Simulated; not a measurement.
# OH on W(110): change of the work function, part 3 of 5

Wanted: Δφ(θ) for OH/W(110), starting from the hollow site.

Plane-wave DFT, RPBE, built-in PAW (the session's first sound run).

So far, work function, upper face (eV): step 2 (the clean slab) 4.73; step 3 (18 atoms, coverage 0.25 ML, cell 2x2) 3.11.

### Step 4. The covered slab, k-mesh 6×6×1, coverage 0.5 ML

System of this step: HW8O (OH/W(110)). The cell holds 20 atoms: 16 W, 2 O and 2 H. Cell: a = 5.473 Å, b = 5.473 Å, c = 27.414 Å, α = 90.0°, β = 90.0°, γ = 70.5°. Vacuum lies along c.

Another coverage, to see how the dipoles act on each other as their distance changes.

Contents of input.yaml:

```yaml
crystal:
  lattice:
    - [4.468914857, -3.16, 0.0]
    - [4.468914857, 3.16, 0.0]
    - [0.0, 0.0, 27.4138145965]
  atoms:
    - { symbol: W, position: [0.0, 0.0, 0.3283016294] }
    - { symbol: W, position: [0.25, 0.25, 0.4098100755] }
    - { symbol: W, position: [0.0, 0.0, 0.4933378284] }
    - { symbol: W, position: [0.25, 0.25, 0.5739403455] }
    - { symbol: W, position: [0.0, 0.5, 0.3283016294] }
    - { symbol: W, position: [0.25, 0.75, 0.4098100755] }
    - { symbol: W, position: [0.0, 0.5, 0.4933378284] }
    - { symbol: W, position: [0.25, 0.75, 0.5739403455] }
    - { symbol: W, position: [0.5, 0.0, 0.3283016294] }
    - { symbol: W, position: [0.75, 0.25, 0.4098100755] }
    - { symbol: W, position: [0.5, 0.0, 0.4933378284] }
    - { symbol: W, position: [0.75, 0.25, 0.5739403455] }
    - { symbol: W, position: [0.5, 0.5, 0.3283016294] }
    - { symbol: W, position: [0.75, 0.75, 0.4098100755] }
    - { symbol: W, position: [0.5, 0.5, 0.4933378284] }
    - { symbol: W, position: [0.75, 0.75, 0.5739403455] }
    - { symbol: O, position: [0.42, 0.42, 0.635949971] }
    - { symbol: O, position: [0.92, 0.92, 0.635949971] }
    - { symbol: H, position: [0.42, 0.42, 0.6716983706] }
    - { symbol: H, position: [0.92, 0.92, 0.6716983706] }
kpoints:
  mp_grid: { grid: [6, 6, 1] }
hamiltonian:
  xc: rpbe
scf:
  occupations: { method: fermi_dirac, width: 0.1 }
  convergence: { dr2_threshold: 1.0e-08 }
efield:
  axis: 3
  dipole_correction: true
  ramp_position: 0.97
  ramp_width: 0.06
relax:
  f_tol: 0.02
  max_steps: 60
  constraints: [{ sites: [0, 1, 4, 5, 8, 9, 12, 13] }]
output:
  bader: true
  dos: { projected: true, e_range: [-8, 4] }
  write_potential: true
  write_density: true
  volumetric_format: npy
```

Launch:

```console
$ dft run input.yaml --threads 4 --pin off --max-ram 6144MiB --backend cpu --events-out ev --progress --plain --runs-dir out
```

Numbers of over 12 decimals in the logs are rounded to 6 here.

The program printed:

```text
[...]
Crystal: 20 atoms, lattice volume = 774.263 Å³
Basis set: ecut = 420 eV, 15163 PW (Γ), exchange–correlation on 80×80×384 points (8 copies of the dense FFT grid, shifted against one another)
Bands: 143, of which v1, the nominal top of the filled ones, is band 119 counted from 1 (118 counted from 0)
Symmetry: 4 space group operations
[...]
k-points: 13 of 36 (time reversal used)
[...]
SCF iter   1: F=—  HF=-167521.734369 eV  |F-HF|=—  |Δ(HF+E_count)|=         —  Δρ=8.83e-3  dr2=1.34e1  ethr=1.77e-3  p=0.404 e·Å  D=9.45e-2 V/Å  ΔV_dip=-2.59 eV  dr2_dipole=4.56e0  V_vac-E_F(+/−)=2.48/5.07 eV  ⟨swp⟩=8.5  Hψ=9200  notcnv=0
[...]
SCF iter  10: F=-167521.442044 eV  HF=-167521.442044 eV  |F-HF|=1.80e-9  |Δ(HF+E_count)|=   2.90e-8  Δρ=5.86e-7  dr2=7.38e-9  ethr=4.20e-12  p=0.379 e·Å  D=8.86e-2 V/Å  ΔV_dip=-2.43 eV  dr2_dipole=1.79e-10  V_vac-E_F(+/−)=2.35/4.78 eV  ⟨swp⟩=12.5  Hψ=14276  notcnv=0
SCF 1 converged in 10 iterations: F = -167521.442044 eV  dr2 = 7.38e-9
[...]
relax step   1: F+E_penalty+E_count = -167521.44204387 eV  Δ(F+E_penalty+E_count) = +0.000e0 eV  max|allowed force component| = 9.843e-1 eV/Å  Δτ_max = 0.0000 Å  (10 SCF iters, accepted)
[...]
SCF iter  10: F=-167521.897967 eV  HF=-167521.897967 eV  |F-HF|=8.64e-9  |Δ(HF+E_count)|=   4.61e-8  Δρ=6.39e-7  dr2=4.65e-9  ethr=4.20e-12  p=0.417 e·Å  D=9.75e-2 V/Å  ΔV_dip=-2.67 eV  dr2_dipole=3.65e-10  V_vac-E_F(+/−)=2.10/4.77 eV  ⟨swp⟩=12.9  Hψ=14779  notcnv=0
SCF 2 converged in 10 iterations: F = -167521.897967 eV  dr2 = 4.65e-9
relax step   2: F+E_penalty+E_count = -167521.89796677 eV  Δ(F+E_penalty+E_count) = -4.559e-1 eV  max|allowed force component| = 7.090e-1 eV/Å  Δτ_max = 0.1948 Å  (10 SCF iters, accepted)
[...]
SCF iter  10: F=-167521.916666 eV  HF=-167521.916666 eV  |F-HF|=3.49e-10  |Δ(HF+E_count)|=   1.05e-8  Δρ=2.97e-7  dr2=1.66e-9  ethr=4.20e-12  p=0.423 e·Å  D=9.88e-2 V/Å  ΔV_dip=-2.71 eV  dr2_dipole=3.68e-11  V_vac-E_F(+/−)=2.06/4.77 eV  ⟨swp⟩=11.3  Hψ=13241  notcnv=0
SCF 3 converged in 10 iterations: F = -167521.916666 eV  dr2 = 1.66e-9
relax step   3: F+E_penalty+E_count = -167521.91666605 eV  Δ(F+E_penalty+E_count) = -1.870e-2 eV  max|allowed force component| = 5.999e-1 eV/Å  Δτ_max = 0.1696 Å  (10 SCF iters, accepted)
[...]
relax step   4: F+E_penalty+E_count = -167521.96144218 eV  Δ(F+E_penalty+E_count) = -4.478e-2 eV  max|allowed force component| = 5.257e-1 eV/Å  Δτ_max = 0.0313 Å  (8 SCF iters, accepted)
[...]
relax step   5: F+E_penalty+E_count = -167521.99080083 eV  Δ(F+E_penalty+E_count) = -2.936e-2 eV  max|allowed force component| = 7.138e-2 eV/Å  Δτ_max = 0.0493 Å  (8 SCF iters, accepted)
[...]
relax step   6: F+E_penalty+E_count = -167521.99377937 eV  Δ(F+E_penalty+E_count) = -2.979e-3 eV  max|allowed force component| = 2.965e-2 eV/Å  Δτ_max = 0.0315 Å  (7 SCF iters, accepted)
SCF iter   1: F=—  HF=-167521.993863 eV  |F-HF|=—  |Δ(HF+E_count)|=         —  Δρ=1.17e-3  dr2=4.38e-3  ethr=5.57e-5  p=0.411 e·Å  D=9.61e-2 V/Å  ΔV_dip=-2.63 eV  dr2_dipole=8.30e-4  V_vac-E_F(+/−)=2.14/4.77 eV  ⟨swp⟩=3.0  Hψ=3562  notcnv=0
[...]
SCF iter   8: F=-167521.995461 eV  HF=-167521.995461 eV  |F-HF|=1.16e-10  |Δ(HF+E_count)|=   1.07e-8  Δρ=3.59e-7  dr2=2.15e-9  ethr=4.20e-12  p=0.406 e·Å  D=9.50e-2 V/Å  ΔV_dip=-2.60 eV  dr2_dipole=2.74e-11  V_vac-E_F(+/−)=2.17/4.77 eV  ⟨swp⟩=10.3  Hψ=12604  notcnv=0
SCF 7 converged in 8 iterations: F = -167521.995461 eV  dr2 = 2.15e-9
relax step   7: F+E_penalty+E_count = -167521.99546137 eV  Δ(F+E_penalty+E_count) = -1.682e-3 eV  max|allowed force component| = 1.334e-2 eV/Å  Δτ_max = 0.0423 Å  (8 SCF iters, accepted)
[...]
SCF converged after 8 iterations
Free energy (F): -167521.995461 eV
[...]
Internal energy: -167521.629212 eV  (E = F + TS)
E sigma→0 (E₀):  -167521.812337 eV
Entropy (-TS):   -0.366249 eV (-18.312 meV/atom)
Fermi energy:    5.515065 eV
Dipole field:    D = 0.094965 V/Å  (p = 0.406343 e·Å, saw-weighted, corrected)
Work function:   Φ+ = 2.1682 eV   Φ− = 4.7716 eV
[...]
--- Forces (eV/Å), atoms counted from 1 ---
  atom   1  W     -0.02079283    -0.00000000     0.19294598
  atom   2  W      0.06221053     0.00000000    -0.28139432
  atom   3  W      0.00520513     0.00000000    -0.00581863
  atom   4  W     -0.00322874    -0.00000000     0.01333960
  atom   5  W     -0.01598424    -0.00000000     0.21173551
  atom   6  W     -0.02192067     0.00000000    -0.12025301
  atom   7  W     -0.00372195    -0.00000000     0.00397534
  atom   8  W      0.00238194     0.00000000    -0.00594900
  atom   9  W     -0.01598424    -0.00000000     0.21173551
  atom  10  W     -0.02192067     0.00000000    -0.12025301
  atom  11  W     -0.00372195    -0.00000000     0.00397534
  atom  12  W      0.00238194     0.00000000    -0.00594900
  atom  13  W     -0.02079283    -0.00000000     0.19294598
  atom  14  W      0.06221053     0.00000000    -0.28139432
  atom  15  W      0.00520513     0.00000000    -0.00581863
  atom  16  W     -0.00322874    -0.00000000     0.01333960
  atom  17  O      0.00557549    -0.00000000    -0.00796724
  atom  18  O      0.00557549    -0.00000000    -0.00796724
  atom  19  H     -0.00972676    -0.00000000    -0.00061740
  atom  20  H     -0.00972676    -0.00000000    -0.00061740
  max |Σ_I F_I| component: 6.31e-6 eV/Å
--- Band table (eV; the first three rows and the last of 13) ---
  k-point 0: bands = [... 115 lower, 6.0605, 6.0757, 6.2578, 6.3166, 6.3867, 6.3927, 6.6410, 6.8161, ... 20 higher]
  k-point 1: bands = [... 115 lower, 5.4978, 5.6692, 5.7627, 5.7752, 6.3371, 6.5138, 6.5362, 6.7027, ... 20 higher]
  k-point 2: bands = [... 115 lower, 4.6900, 5.1816, 5.2827, 5.5696, 5.6113, 5.7004, 6.1754, 6.4707, ... 20 higher]
  k-point 12: bands = [... 115 lower, 4.7661, 4.8231, 4.9228, 5.0414, 5.0859, 5.1450, 5.2330, 5.4490, ... 20 higher]
--- Relaxed structure (7 steps of the walk, 7 accepted, 0 SCFs on fresh bases) ---
  F+E_penalty+E_count = -167521.99546137 eV   max|allowed force component| = 1.334e-2 eV/Å
  atoms:
    - { symbol: W, position: [0.0, 0.0, 0.3283016294] }
    - { symbol: W, position: [0.25, 0.25, 0.4098100755] }
    - { symbol: W, position: [0.0019519, 0.0019519, 0.493349] }
    - { symbol: W, position: [0.249611, 0.249611, 0.572729] }
    - { symbol: W, position: [2.7755575615628914e-17, 0.5, 0.3283016294] }
    - { symbol: W, position: [0.25, 0.75, 0.4098100755] }
    - { symbol: W, position: [0.0016882, 0.501688, 0.493341] }
    - { symbol: W, position: [0.265616, 0.765616, 0.576350] }
    - { symbol: W, position: [0.5, 2.7755575615628914e-17, 0.3283016294] }
    - { symbol: W, position: [0.75, 0.25, 0.4098100755] }
    - { symbol: W, position: [0.501688, 0.0016882, 0.493341] }
    - { symbol: W, position: [0.765616, 0.265616, 0.576350] }
    - { symbol: W, position: [0.5, 0.5, 0.3283016294] }
    - { symbol: W, position: [0.75, 0.75, 0.4098100755] }
    - { symbol: W, position: [0.501952, 0.501952, 0.493349] }
    - { symbol: W, position: [0.749611, 0.749611, 0.572729] }
    - { symbol: O, position: [0.412183, 0.412183, 0.629700] }
    - { symbol: O, position: [0.912183, 0.912183, 0.629700] }
    - { symbol: H, position: [0.382465, 0.382465, 0.663876] }
    - { symbol: H, position: [0.882465, 0.882465, 0.663876] }
--- Bader charges: 20 sites ---
  site symbol  charge [e]  shift [e]
     0      W     -0.0622     0.0000
     1      W      0.0601     0.0000
     2      W      0.0683     0.0000
     3      W      0.2295     0.0003
     4      W     -0.0580     0.0000
     5      W      0.0566     0.0000
     6      W      0.0686     0.0000
     7      W      0.3267     0.0005
     8      W     -0.0580     0.0000
     9      W      0.0566     0.0000
    10      W      0.0687     0.0000
    11      W      0.3267     0.0005
    12      W     -0.0622     0.0000
    13      W      0.0601     0.0000
    14      W      0.0683     0.0000
    15      W      0.2295     0.0003
    16      O     -1.2303     0.0025
    17      O     -1.2303     0.0025
    18      H      0.5406     0.0017
    19      H      0.5406     0.0017
  estimated error of the sums over rays = 8.5e-4 e
```

The job ended after 6.1 min (4 threads of Arm Neoverse V2, shared host; peak memory 3.1 GiB).

Step by step:

```csv
step,energy less that of the first step (eV),largest force component (eV/Å)
1,0.0000,0.9843
2,-0.4559,0.7090
3,-0.4746,0.5999
4,-0.5194,0.5257
5,-0.5488,0.0714
6,-0.5517,0.0296
7,-0.5534,0.0133
```

Forces are held to the 4 operations that the run works with; a distortion that breaks them can't arise in this run.

The atoms that moved most (Å):

```csv
atom,dx,dy,dz,length
H20,-0.335,0.000,-0.214,0.398
H19,-0.335,0.000,-0.214,0.398
O17,-0.070,0.000,-0.171,0.185
O18,-0.070,0.000,-0.171,0.185
W8,0.140,0.000,0.066,0.154
W12,0.140,0.000,0.066,0.154
W4,-0.003,0.000,-0.033,0.033
W16,-0.003,0.000,-0.033,0.033
```

Final coordinates:

```xyz
20
Lattice="4.4689 -3.1600 0.0000 4.4689 3.1600 0.0000 0.0000 0.0000 27.4138" Properties=species:S:1:pos:R:3
W     0.0000    0.0000    9.0000
W     2.2345    0.0000   11.2345
W     0.0174    0.0000   13.5246
W     2.2310    0.0000   15.7007
W     2.2345    1.5800    9.0000
W     4.4689    1.5800   11.2345
W     2.2495    1.5800   13.5244
W     4.6085    1.5800   15.8000
W     2.2345   -1.5800    9.0000
W     4.4689   -1.5800   11.2345
W     2.2495   -1.5800   13.5244
W     4.6085   -1.5800   15.8000
W     4.4689    0.0000    9.0000
W     6.7034    0.0000   11.2345
W     4.4864    0.0000   13.5246
W     6.6999    0.0000   15.7007
O     3.6840    0.0000   17.2625
O     8.1529    0.0000   17.2625
H     3.4184    0.0000   18.1994
H     7.8873    0.0000   18.1994
```

This step gave:

| Item | Value |
| --- | --- |
| energy at zero smearing | -167521.8123 eV |
| work function, upper face | 2.168 eV |
| work function, lower face | 4.772 eV |
| dipole along the normal | 0.4063 e·Å |
| step between the vacuum levels | -2.603 eV |

The density of states has structure finer than the step of the table below, so its rows give means over 0.25 eV, whole bins alone (the curve runs from -8 to 1.98 eV). Peaks (eV: height): -3.130: 31.9, -2.890: 31.2, -2.650: 30.8, -2.590: 29.1, -2.020: 33.6, -1.920: 28.8, 1.650: 28.7.

The density of states by energy, zero at the Fermi level; means over each step:

energy (eV), density of states (states/eV a cell) and a bar:
```
    -7.75        1.1 
    -7.50        1.5 #
    -7.25        2.6 ##
    -7.00        5.3 #####
    -6.75        7.4 ########
    -6.50        4.8 #####
    -6.25       11.2 #############
    -6.00        7.9 #########
    -5.75       10.6 ############
    -5.50       13.5 ################
    -5.25       10.9 #############
    -5.00       12.1 ##############
    -4.75       12.9 ###############
    -4.50       17.3 #####################
    -4.25       14.9 ##################
    -4.00       13.3 ################
    -3.75       13.4 ################
    -3.50        9.7 ###########
    -3.25       20.5 #########################
    -3.00       22.3 ############################
    -2.75       22.1 ###########################
    -2.50       22.5 ############################
    -2.25       18.4 #######################
    -2.00       24.2 ##############################
    -1.75       19.3 ########################
    -1.50       20.0 ########################
    -1.25       14.1 #################
    -1.00       11.1 #############
    -0.75       10.5 ############
    -0.50       10.9 #############
    -0.25       12.0 ##############
     0.00       11.2 #############
     0.25       11.8 ##############
     0.50       11.9 ##############
     0.75       13.7 ################
     1.00       16.8 ####################
     1.25       19.9 ########################
     1.50       20.7 #########################
     1.75       21.4 ##########################
```

Projected DOS per atom over height of the atomic layer and energy from the Fermi level. Layers: W4 W4 W4 W4 O2 H2 from below.

Ten even steps from '_' (0.00 states/eV) to '@' (1.80 states/eV), each cell a mean:
```
********....
++**++**__..
++==--++____
++::::==____
==::::==____
==::::==____
**::::==____
@@====++____
%%++**##____
********____
##%%##**____
==%%%%++____
----==--..__
--==++==::__
++**++--..__
::++==::..__
::====::**__
..::::::@@__
__....::@@__
____..::##__
____..______
____________
```
Columns: height of the atomic layer (Å) from 9 to 18.2 (not evenly spaced); rows upwards: energy from the Fermi level (eV) from -7.96 to 1.95.

The relaxation took 7 steps and lowered the energy by 0.55 eV; the largest force on the free atoms ends at 0.013 eV/Å.

The covered face has 2.17 eV, -2.57 eV against the clean one; the bare back face has moved by +0.01 eV, a measure of how thin the slab is.

### Step 5. Adsorbate added, k-mesh 12×12×1, coverage 1 ML

System of this step: HW4O (OH/W(110)). The cell holds 6 atoms: 4 W, 1 O and 1 H. Cell: a = 2.737 Å, b = 2.737 Å, c = 27.414 Å, α = 90.0°, β = 90.0°, γ = 70.5°. Vacuum lies along c.

Another coverage, to see how the dipoles act on each other as their distance changes.

input.yaml, the sections that differ from step 4:

```yaml
crystal:
  lattice:
    - [2.2344574285, -1.58, 0.0]
    - [2.2344574285, 1.58, 0.0]
    - [0.0, 0.0, 27.4138145965]
  atoms:
    - { symbol: W, position: [0.0, 0.0, 0.3283016294] }
    - { symbol: W, position: [0.5, 0.5, 0.4098100755] }
    - { symbol: W, position: [0.0, 0.0, 0.4933378284] }
    - { symbol: W, position: [0.5, 0.5, 0.5739403455] }
    - { symbol: O, position: [0.84, 0.84, 0.635949971] }
    - { symbol: H, position: [0.84, 0.84, 0.6716983706] }
kpoints:
  mp_grid: { grid: [12, 12, 1] }
relax:
  f_tol: 0.02
  max_steps: 60
  constraints: [{ sites: [0, 1] }]
output:
  bader: true
  write_potential: true
  write_density: true
  volumetric_format: npy
# hamiltonian, scf, efield: as in step 4
```

The program printed:

```text
[...]
Crystal: 6 atoms, lattice volume = 193.566 Å³
Basis set: ecut = 420 eV, 3849 PW (Γ), exchange–correlation on 40×40×384 points (8 copies of the dense FFT grid, shifted against one another)
Bands: 38, of which v1, the nominal top of the filled ones, is band 32 counted from 1 (31 counted from 0)
Symmetry: 2 space group operations
[...]
- { symbol: O, position: [0.852430, 0.852430, 0.631389] }
    - { symbol: H, position: [0.741136, 0.741136, 0.662176] }
--- Bader charges: 6 sites ---
  site symbol  charge [e]  shift [e]
     0      W     -0.0634     0.0000
     1      W      0.0629     0.0000
     2      W      0.0673     0.0000
     3      W      0.6043     0.0008
     4      O     -1.1826     0.0020
     5      H      0.5115     0.0012
  estimated error of the sums over rays = 5.2e-4 e
[key lines of the parts left out:]
SCF converged after 6 iterations
Free energy (F): -42173.138874 eV
Fermi energy:    6.019098 eV
Dipole field:    D = 0.111614 V/Å  (p = 0.119395 e·Å, saw-weighted, corrected)
Work function:   Φ+ = 1.7071 eV   Φ− = 4.7669 eV
```

Wall time 93 s (4 threads); peak memory 0.65 GiB; 6.2 min of CPU time.

The steps of the relaxation:

| step | energy less that of the first step (eV) | largest force component (eV/Å) |
| --- | --- | --- |
| 1 | 0.0000 | 2.1662 |
| 2 | -0.2223 | 1.0482 |
| 3 | -0.2335 | 0.6167 |
| 4 | -0.2301 | 1.1412 |
| 5 | -0.2631 | 0.2799 |
| 6 | -0.2824 | 0.0880 |
| 7 | -0.2906 | 0.0852 |
| 8 | -0.2922 | 0.0999 |
| 9 | -0.2948 | 0.0418 |
| 10 | -0.2949 | 0.0036 |

Relaxation step 4 was tried and not accepted.

The run keeps the 2 symmetry operations that it works with, so distortions that break them were not tested.

The atoms that moved most (Å):

| atom | dx | dy | dz | length |
| --- | --- | --- | --- | --- |
| H6 | -0.442 | 0.000 | -0.261 | 0.513 |
| O5 | 0.056 | 0.000 | -0.125 | 0.137 |
| W4 | 0.090 | 0.000 | 0.009 | 0.090 |
| W3 | 0.011 | 0.000 | -0.005 | 0.012 |

The relaxed structure:

```xyz
6
Lattice="2.2345 -1.5800 0.0000 2.2345 1.5800 0.0000 0.0000 0.0000 27.4138" Properties=species:S:1:pos:R:3
W     0.0000    0.0000    9.0000
W     2.2345    0.0000   11.2345
W     0.0110    0.0000   13.5188
W     2.3243    0.0000   15.7425
O     3.8094    0.0000   17.3088
H     3.3121    0.0000   18.1528
```

Running mean over 2.234 Å of the planar mean; the ramp of the sawtooth is left out. Electron's electrostatic potential energy less the Fermi level against z:

```
z (Å)  electron's electrostatic potential energy less the Fermi level (eV)
    4                                                                 4.77
    5                                                                 4.75
    6                                                                 4.62
    7                                                                 3.16
    8                                                                -5.86
    9                                                                -12.3
   10                                                                -12.6
   11                                                                -12.7
   12                                                                -12.4
   13                                                                -12.5
   14                                                                -12.8
   15                                                                -13.1
   16                                                                -13.9
   17                                                                -8.61
   18                                                                -2.97
   19                                                                0.323
   20                                                                 1.49
   21                                                                 1.66
   22                                                                 1.69
   23                                                                 1.70
   24                                                                 1.71
```

The relaxation took 10 steps and lowered the energy by 0.29 eV; the largest force on the free atoms ends at 0.0036 eV/Å.

The covered face has 1.71 eV, -3.03 eV against the clean one; the bare back face has moved by +0.00 eV, a measure of how thin the slab is.

### Step 6. Work function against coverage

This step: plane-wave DFT, RPBE, built-in PAW; work function against coverage.

The runs are now put side by side.

Numbers from this step:

```yaml
work_function_of_the_clean_face: 4.733 eV
largest_change_of_the_work_function: -3.026 eV
```

The work function of the covered face by coverage:

```csv
coverage (adsorbates/nm²),work function of the covered face (eV)
0.00,4.73
3.54,3.11
7.08,2.17
14.16,1.71
```

The dipole per adsorbate comes from the change of the cell's dipole. Coverage, by row:

```csv
coverage (1/nm²),coverage (ML),work function (eV),change (eV),"dipole per adsorbate, positive end outwards (debye)",mean height of the added atoms over the highest substrate atom (Å)
3.541,0.25,3.113,-1.621,1.212,1.926
7.081,0.5,2.168,-2.565,0.964,1.931
14.16,1,1.707,-3.026,0.567,1.988
```

[end of part 3 of 5]

[Logs are printed without paths, hosts, clocks, repeated set-up lines and the standing remarks that a program may print on its own settings, such as how far it seeks lower states.]

[Hosts, paths, dates, database ids (printed as entryN), source tags and the programs' standing remarks are cut or masked in the printed files.]

[Maps of the electrostatic potential energy from the program leave out the sawtooth potential of an applied field or a dipole correction, so their vacuum need not be flat; planar profiles and work functions include it.]

[The density of states shown here was stored with 400 of the rows of the run's finer table, so its peaks can read low, often by over a quarter, or be missed, and its means over a window can be off by a tenth or more.]
